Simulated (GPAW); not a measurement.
**1T-SbTeI monolayer: simulated STM images**

Wanted: filled- and empty-state images of 1T-SbTeI monolayer, with its work function.

Method: GPAW, PAW setups; layer in a repeated cell with vacuum, relaxation of atoms and in-plane cell, in the first sound run; inputs show where later runs differ, in GPAW 26.7.0.

## Step 1: Set-up

The cell holds 3 atoms: 1 I, 1 Sb and 1 Te. Its edges and angles: a = 4.277 Å, b = 4.277 Å, c = 17.127 Å, α = 90.0°, β = 90.0°, γ = 120.0°. Vacuum lies along c.

## Step 2: Relaxation

Forces are removed first; all later runs use this geometry.

Input file run.py:

```python
import json
import numpy as np
from ase import Atoms
from ase.filters import FrechetCellFilter
from ase.optimize import BFGS
from gpaw import GPAW, PW

slab = Atoms(
    ['I', 'Sb', 'Te'],
    positions=[
        [2.13863, 1.23474, 7.00000],
        [0.00000, 0.00000, 8.63211],
        [-0.00000, 2.46947, 10.12743]],
    cell=[[4.27725, 0.0, 0.0], [-2.13862, 3.70421, 0.0], [0.0, 0.0, 17.1274]],
    pbc=[True, True, True])

slab.calc = GPAW(mode=PW(600), xc='PBE', kpts={'size': (9, 9, 1), 'gamma': True},
                 occupations={'name': 'fermi-dirac', 'width': 0.05}, nbands='160%',
                 convergence={'density': 1e-05}, maxiter=200,
                 symmetry={'tolerance': 1e-3}, txt='slab.txt')
result = {}
# The in-plane cell is free; stress needs a cell that repeats along all three vectors
path = []
opt = BFGS(FrechetCellFilter(slab, mask=[1, 1, 0, 0, 0, 1]), maxstep=0.2)
opt.attach(lambda: path.append((slab.get_potential_energy(), slab.positions.tolist(), slab.get_forces().tolist())))
result['relaxed'] = bool(opt.run(fmax=0.02, steps=45))
result['path'] = path
result['cell'] = slab.cell.tolist()
print('in-plane lattice', slab.cell.cellpar().round(4)[[0, 1, 5]])
energy = slab.get_potential_energy()
fermi = slab.calc.get_fermi_level()
v = slab.calc.get_electrostatic_potential().mean((0, 1)) - fermi
n = slab.calc.get_pseudo_density().mean((0, 1))
L = slab.cell[2, 2]
z = np.arange(len(v)) * L / len(v)
low, high = slab.positions[:, 2].min(), slab.positions[:, 2].max()
below, above = np.interp([low - 4.8, high + 4.8], z, v)
slopes = [np.interp(x, z, np.gradient(v, z)) for x in (low - 4.8, high + 4.8)]
eps = np.array([[slab.calc.get_eigenvalues(k, s) for k in range(len(slab.calc.get_ibz_k_points()))]
                for s in range(slab.calc.get_number_of_spins())]) - fermi
top, bottom = eps[eps < 0].max(), eps[eps > 0].min()
dipole = slab.get_dipole_moment()[2]
print(f'energy {energy:.4f} eV, Fermi level {fermi:.4f} eV, dipole {dipole:.5f} e A')
print(f'potential 4.8 A off the faces, from the Fermi level: lower {below:.4f} eV, upper {above:.4f} eV')
print(f'slope of the potential there: lower {slopes[0]:.5f}, upper {slopes[1]:.5f} eV/A')
print(f'nearest levels on the mesh: {top:.4f} and {bottom:.4f} eV')
print('magnetic moment', round(slab.get_magnetic_moment(), 3))
result.update(energy=energy, fermi=fermi, dipole=dipole, below=below, above=above, slopes=slopes, edges=[top, bottom],
              z=z.tolist(), v=v.tolist(), n=n.tolist(), positions=slab.positions.tolist(),
              forces=slab.get_forces(apply_constraint=False).tolist(), moments=slab.get_magnetic_moments().tolist())
json.dump(result, open('result.json', 'w'))
```

Command:

```
> OMP_NUM_THREADS=1 OPENBLAS_NUM_THREADS=1 python run.py
```

Log:

```text
Step          Energy          fmax
BFGS:    0       -9.286303        2.105761
BFGS:    1       -9.443208        1.749836
BFGS:    2       -9.772318        0.556583
BFGS:    3       -9.791253        0.322230
BFGS:    4       -9.797517        0.304866
BFGS:    5       -9.806777        0.349970
BFGS:    6       -9.821060        0.325201
BFGS:    7       -9.833376        0.292366
BFGS:    8       -9.841036        0.320112
BFGS:    9       -9.844912        0.235458
BFGS:   10       -9.846930        0.137140
BFGS:   11       -9.848185        0.049386
BFGS:   12       -9.848474        0.011294
in-plane lattice [  4.3157   4.3157 119.9999]
energy -9.8485 eV, Fermi level -1.0085 eV, dipole 0.06217 e A
potential 4.8 A off the faces, from the Fermi level: lower 4.9008 eV, upper 4.7448 eV
slope of the potential there: lower 0.04072, upper 0.04100 eV/A
nearest levels on the mesh: -0.6398 and 0.5371 eV
magnetic moment 0.0
```

Elapsed: 11 min, on 1 thread of Arm Neoverse V1, shared host; peak memory 0.42 GiB.

Numbers from this step:

```yaml
dipole_along_the_normal: 0.06217 e·Å
levels_nearest_the_fermi_level_on_the_mesh: -0.6398, 0.5371 eV from the Fermi level
```

The electrostatic potential energy of an electron (without an applied field's), less the Fermi level, planar mean by z:

z (Å), electrostatic potential energy of an electron (without an applied field's), less the Fermi level, planar mean (eV) and a bar from the least value:
```
        0        4.8 ##############################
        1        4.9 ##############################
        2        4.9 ##############################
        3        4.9 ##############################
        4        5.0 ##############################
        5        4.7 #############################
        6       -1.1 ##################
        7       -8.8 ##
        8       -2.4 ###############
        9       -9.8 
       10       -8.7 ##
       11       -2.6 ###############
       12        4.1 ############################
       13        4.6 #############################
       14        4.7 #############################
       15        4.7 ##############################
       16        4.8 ##############################
       17        4.8 ##############################
```

The pseudo valence density, planar mean oscillates, so the rows of the table below give means over windows of 0.5 Å about each position, cut where the curve ends. Its maxima inside the range that stand out by 2 % of the span (Å: e/Å³): 6.12: 0.234, 7.17: 0.264, 8.74: 0.988, 10.84: 0.204. Its minima: 6.64: 0.116, 7.69: 0.196, 10.31: 0.0924.

Table of pseudo valence density, planar mean by z; means over each step:

z (Å), pseudo valence density, planar mean (e/Å³) and a bar:
```
      3.0      0.000 
      3.5      0.000 
      4.0      0.001 
      4.5      0.004 
      5.0      0.019 #
      5.5      0.075 ###
      6.0      0.197 ########
      6.5      0.167 #######
      7.0      0.211 #########
      7.5      0.224 #########
      8.0      0.258 ###########
      8.5      0.733 ##############################
      9.0      0.660 ###########################
      9.5      0.294 ############
     10.0      0.212 #########
     10.5      0.125 #####
     11.0      0.178 #######
     11.5      0.083 ###
     12.0      0.023 #
     12.5      0.006 
     13.0      0.001 
     13.5      0.000 
     14.0      0.000
```

The relaxation lowered the energy of the cell by 0.562 eV (energies extrapolated to zero smearing; the optimiser's log prints free energies). The largest force left on a free atom is 0.011 eV/Å.

## Step 3: The slab's potential

With the geometry fixed, the planar mean of the potential gives the vacuum level on each side.

This step: GPAW, PAW setups; slab in vacuum (GPAW 26.7.0).

The cell differs from the one that the last finished run ended in (c 17.127 → 17.705 Å).

Input file run.py:

```python
import json
import numpy as np
from ase import Atoms
from ase.dft.stm import STM
from gpaw import GPAW, PW

slab = Atoms(
    ['I', 'Sb', 'Te'],
    positions=[
        [2.15786, 1.24584, 7.00000],
        [0.00000, -0.00000, 9.03259],
        [-0.00000, 2.49168, 10.70519]],
    cell=[[4.31572, -0.0, 0.0], [-2.15785, 3.73752, 0.0], [0.0, 0.0, 17.7052]],
    pbc=[True, True, False])

slab.calc = GPAW(mode=PW(400), xc='PBE', kpts={'size': (9, 9, 1), 'gamma': True},
                 occupations={'name': 'fermi-dirac', 'width': 0.05}, nbands='160%',
                 convergence={'density': 1e-05}, maxiter=200,
                 poissonsolver={'dipolelayer': 'xy'},
                 symmetry={'tolerance': 1e-3}, txt='slab.txt')
result = {}
energy = slab.get_potential_energy()
fermi = slab.calc.get_fermi_level()
v = slab.calc.get_electrostatic_potential().mean((0, 1)) - fermi
n = slab.calc.get_pseudo_density().mean((0, 1))
L = slab.cell[2, 2]
z = np.arange(len(v)) * L / len(v)
low, high = slab.positions[:, 2].min(), slab.positions[:, 2].max()
below, above = np.interp([low - 4.8, high + 4.8], z, v)
slopes = [np.interp(x, z, np.gradient(v, z)) for x in (low - 4.8, high + 4.8)]
eps = np.array([[slab.calc.get_eigenvalues(k, s) for k in range(len(slab.calc.get_ibz_k_points()))]
                for s in range(slab.calc.get_number_of_spins())]) - fermi
top, bottom = eps[eps < 0].max(), eps[eps > 0].min()
dipole = slab.get_dipole_moment()[2]
print(f'energy {energy:.4f} eV, Fermi level {fermi:.4f} eV, dipole {dipole:.5f} e A')
print(f'potential 4.8 A off the faces, from the Fermi level: lower {below:.4f} eV, upper {above:.4f} eV')
print(f'slope of the potential there: lower {slopes[0]:.5f}, upper {slopes[1]:.5f} eV/A')
print(f'nearest levels on the mesh: {top:.4f} and {bottom:.4f} eV')
print('magnetic moment', round(slab.get_magnetic_moment(), 3))
result.update(energy=energy, fermi=fermi, dipole=dipole, below=below, above=above, slopes=slopes, edges=[top, bottom],
              z=z.tolist(), v=v.tolist(), n=n.tolist(), positions=slab.positions.tolist(),
              forces=slab.get_forces(apply_constraint=False).tolist(), moments=slab.get_magnetic_moments().tolist())

# Images need the states of the whole zone, up to time reversal
slab.calc = slab.calc.fixed_density(symmetry={'point_group': False}, txt='states.txt', nbands='220%',
                                    convergence={'bands': 'CBM+0.8'})
stm = STM(slab)
result['stm'] = []
for bias in [-0.5, 0.5]:
    height = high + 4.0
    current = stm.get_averaged_current(bias, height)
    x, y, h = stm.scan(bias, current)
    i, f = divmod(height / L * stm.ldos.shape[2], 1)
    I = abs((1 - f) * stm.ldos[:, :, int(i)] + f * stm.ldos[:, :, int(i) + 1])
    print(f'bias {bias} V: mean current at 4.0 A {current:.4e}, corrugation {np.ptp(h):.4f} A')
    result['stm'].append(dict(bias=bias, current=current, h=(h - high).tolist(), I=I.tolist()))
json.dump(result, open('result.json', 'w'))
```

Log:

```text
energy -9.7102 eV, Fermi level -1.1343 eV, dipole 0.04030 e A
potential 4.8 A off the faces, from the Fermi level: lower 5.0522 eV, upper 4.5993 eV
slope of the potential there: lower -0.00014, upper 0.00026 eV/A
nearest levels on the mesh: -0.6406 and 0.5382 eV
magnetic moment 0.0
bias -0.5 V: mean current at 4.0 A 0.0000e+00, corrugation 0.0000 A
bias 0.5 V: mean current at 4.0 A 0.0000e+00, corrugation 0.0000 A
```

Elapsed: 90 s, on 1 thread; peak memory 0.41 GiB.

This step gave:

| Property | Result |
| --- | --- |
| dipole along the normal | 0.04030 e·Å |
| levels nearest the Fermi level on the mesh | -0.6406, 0.5382 eV from the Fermi level |
| upper work function | 4.599 eV |
| lower work function | 5.052 eV |
| upper ionisation energy | 5.240 eV |

Electrostatic potential energy of an electron (without an applied field's), less the Fermi level, planar mean against z:

```
z (Å)  electrostatic potential energy of an electron (without an applied field's), less the Fermi level, planar mean (eV)
  0.0                                                                                                                4.83
  0.5                                                                                                                5.05
  1.0                                                                                                                5.05
  1.5                                                                                                                5.05
  2.0                                                                                                                5.05
  2.5                                                                                                                5.05
  3.0                                                                                                                5.05
  3.5                                                                                                                5.05
  4.0                                                                                                                5.05
  4.5                                                                                                                5.02
  5.0                                                                                                                4.92
  5.5                                                                                                                4.47
  6.0                                                                                                                2.55
  6.5                                                                                                               -4.41
  7.0                                                                                                               -12.8
  7.5                                                                                                               -5.30
  8.0                                                                                                              -0.540
  8.5                                                                                                               -4.93
  9.0                                                                                                               -12.4
  9.5                                                                                                               -7.06
 10.0                                                                                                               -4.50
 10.5                                                                                                               -11.5
 11.0                                                                                                               -9.23
 11.5                                                                                                             -0.0872
 12.0                                                                                                                3.37
 12.5                                                                                                                4.29
 13.0                                                                                                                4.52
 13.5                                                                                                                4.58
 14.0                                                                                                                4.59
 14.5                                                                                                                4.60
 15.0                                                                                                                4.60
 15.5                                                                                                                4.60
 16.0                                                                                                                4.60
 16.5                                                                                                                4.60
 17.0                                                                                                                4.60
 17.5                                                                                                                4.69
```

Pseudo valence density, planar mean against z:

z (Å), pseudo valence density, planar mean (e/Å³) and a bar from the least value:
```
     0.00      0.000 
     0.63      0.000 
     1.26      0.000 
     1.90      0.000 
     2.32      0.000 
     2.95      0.000 
     3.58      0.000 
     4.22      0.001 
     4.85      0.004 
     5.48      0.026 #
     6.11      0.141 ####
     6.53      0.239 #######
     7.17      0.158 #####
     7.80      0.225 #######
     8.43      0.268 ########
     9.06      0.988 ##############################
     9.70      0.299 #########
    10.33      0.231 #######
    10.96      0.148 ####
    11.38      0.185 ######
    12.01      0.048 #
    12.65      0.009 
    13.28      0.001 
    13.91      0.000 
    14.54      0.000 
    15.18      0.000 
    15.60      0.000 
    16.23      0.000 
    16.86      0.000 
    17.49      0.000
```

The layer is gapped, so the Fermi level lies somewhere inside the gap, set by smearing and numerics, and these work functions are no property of the material; the band edges below the vacuum level are. The potential is flat to 2.6e-4 eV/Å where it is read, so the vacuum is wide enough. At -0.5 and 0.5 V the search found no usable constant-current contour near the set height, since the window lies inside the gap and carries no current, so the printed corrugation is no image; it is left out.

## Step 4: Summary of results

| Item | Value |
| --- | --- |
| work function, upper and lower face (Fermi level placed in the gap by the smearing) | 4.599 and 5.052 eV |
| ionisation energy from the upper face (highest filled level on the mesh) | 5.24 eV |
| electron affinity from the upper face (lowest empty Kohn-Sham level on the mesh) | 4.06 eV |
| dipole along the normal | 0.0403 e Å |

What this shows: With plane waves and PBE the ionisation energy from the upper face is 5.24 eV and the Kohn-Sham electron affinity 4.06 eV. The two faces differ by 0.45 eV, the step that the slab's dipole makes (e p/(ε0 A) gives 0.45 eV), so the dipole layer is needed. The levels nearest the Fermi level on the mesh lie 1.18 eV apart, so the slab is gapped there: the smearing puts the Fermi level inside the gap, and from either face the ionisation energy is the work function plus 0.64 eV. Both are Kohn-Sham levels on the mesh, and semilocal gaps are too small, so the affinity tends to come out too large and the ionisation energy too small. With elements this heavy, spin-orbit coupling can move band edges by tenths of an eV. The relaxation of atoms and cell ran in a fully periodic cell without the dipole layer, so the atoms of this polar layer felt a small spurious field. The layer's cell and atoms come from the relaxation; spin-orbit coupling and temperature are left out.

[Logs are printed without paths, hosts, clocks, repeated set-up lines and the standing remarks that a program may print on its own settings, such as how far it seeks lower states.]

[Hosts, paths, dates, database ids (printed as entryN), source tags and the programs' standing remarks are cut or masked in the printed files.]
